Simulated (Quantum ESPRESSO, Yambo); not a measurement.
Planning a run of Yambo 5.3.0 on CF (chair-type functionalised monolayer). The input:

```
HF_and_locXC
gw0
dyson
ppa
em1d
rim_cut
rim_w
RandQpts= 3000000
RandGvec= 100 RL
CUTGeo= "slab z"
RandGvecW= 1 RL
EXXRLvcs= 74 Ry
VXCRLvcs= 296 Ry
Chimod= "HARTREE"
% BndsRnXp
 1 | 65 |
%
NGsBlkXp= 9.5 Ry
% LongDrXp
 1 | 1 | 0 |
%
% GbndRnge
 1 | 65 |
%
DysSolver= "n"
ExtendOut
PPAPntXp= 27.21138 eV
% QPkrange
 1 | 1 | 10 | 13 |
%
```

```sh
OMP_NUM_THREADS=1 mpirun -n 4 yambo -F gw15.in -J gw15 -C gw15 > gw15.log
```

The stored states that it reads are on a 12×12×1 mesh. The cell holds 4 atoms: 2 C and 2 F. Cell: a = 2.606 Å, b = 2.606 Å, c = 15.000 Å, α = 90.0°, β = 90.0°, γ = 120.0°. Vacuum lies along c.

Q: How long will it take on 4 MPI ranks of Arm Neoverse V1, shared host, and how much memory?

It took 8.4 min; on shared hardware allow 4.2 min to 17 min. Peak host memory was 2.6 GiB.

The screening grows as filled bands × empty bands × pairs of k points, times the square of the screening basis for the matrix.

[Paths, hosts, dates, memory and timing lines, banners, echoed tables and standing remarks are left out of the program output.]

[Logs are printed without paths, hosts, clocks, repeated set-up lines and the standing remarks that a program may print on its own settings, such as how far it seeks lower states.]

[Runs of the session that timed out or met a known fault of the program may be left out.]

[Hosts, paths, dates, database ids (printed as entryN), source tags and the programs' standing remarks are cut or masked in the printed files.]

[This study's Quantum ESPRESSO runs used version 7.5.]
